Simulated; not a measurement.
Entries from a set of simulations; values are calculated unless marked as measured.

```xyz
3
Lattice="3.108 0.000 0.000 0.000 3.108 0.000 1.554 1.554 6.604" Properties=species:S:1:pos:R:3 pbc="T T T" subject="Zr2Ti in the C11b ordering: lattice stability ahead of a resistivity run" method="DFT PBE, scalar-relativistic, plane waves, PAW" program="unnamed code" settings_of_one_run="cutoff 420 eV, 6×6×6 k-mesh, Methfessel-Paxton occupations, smearing width 0.2 eV, 2×2×2 q-mesh" cost="7 runs, 33 min in all on 4 threads of Arm Neoverse V2, shared host (the runs of this entry)" notes="The structure was built from a prototype and need not be the compound’s stable phase. The program’s warnings: phonon interpolation lacks quadrupole term, symmetry narrowed by fft grid and vibrations at or below zero. The structure is a hand-built model. The structure was built by hand as an ordered model, and its stability against other phases was not tested." phonon_run_of_the_rows_without_a_label_of_their_own="PBE, q 2×2×2, k 6×6×6" softest_mode_on_the_q_mesh="55.2 cm⁻¹ at q = (0, 0, 0.5)" highest_frequency_solved_or_plainly_interpolated="204 cm⁻¹"
Ti    0.000    0.000    0.000
Zr    3.108    3.108    4.513
Zr    1.554    1.554    2.091
```

[Logs are printed without paths, hosts, clocks, repeated set-up lines and the standing remarks that a program may print on its own settings, such as how far it seeks lower states.]

[Hosts, paths, dates, database ids (printed as entryN), source tags and the programs' standing remarks are cut or masked in the printed files.]
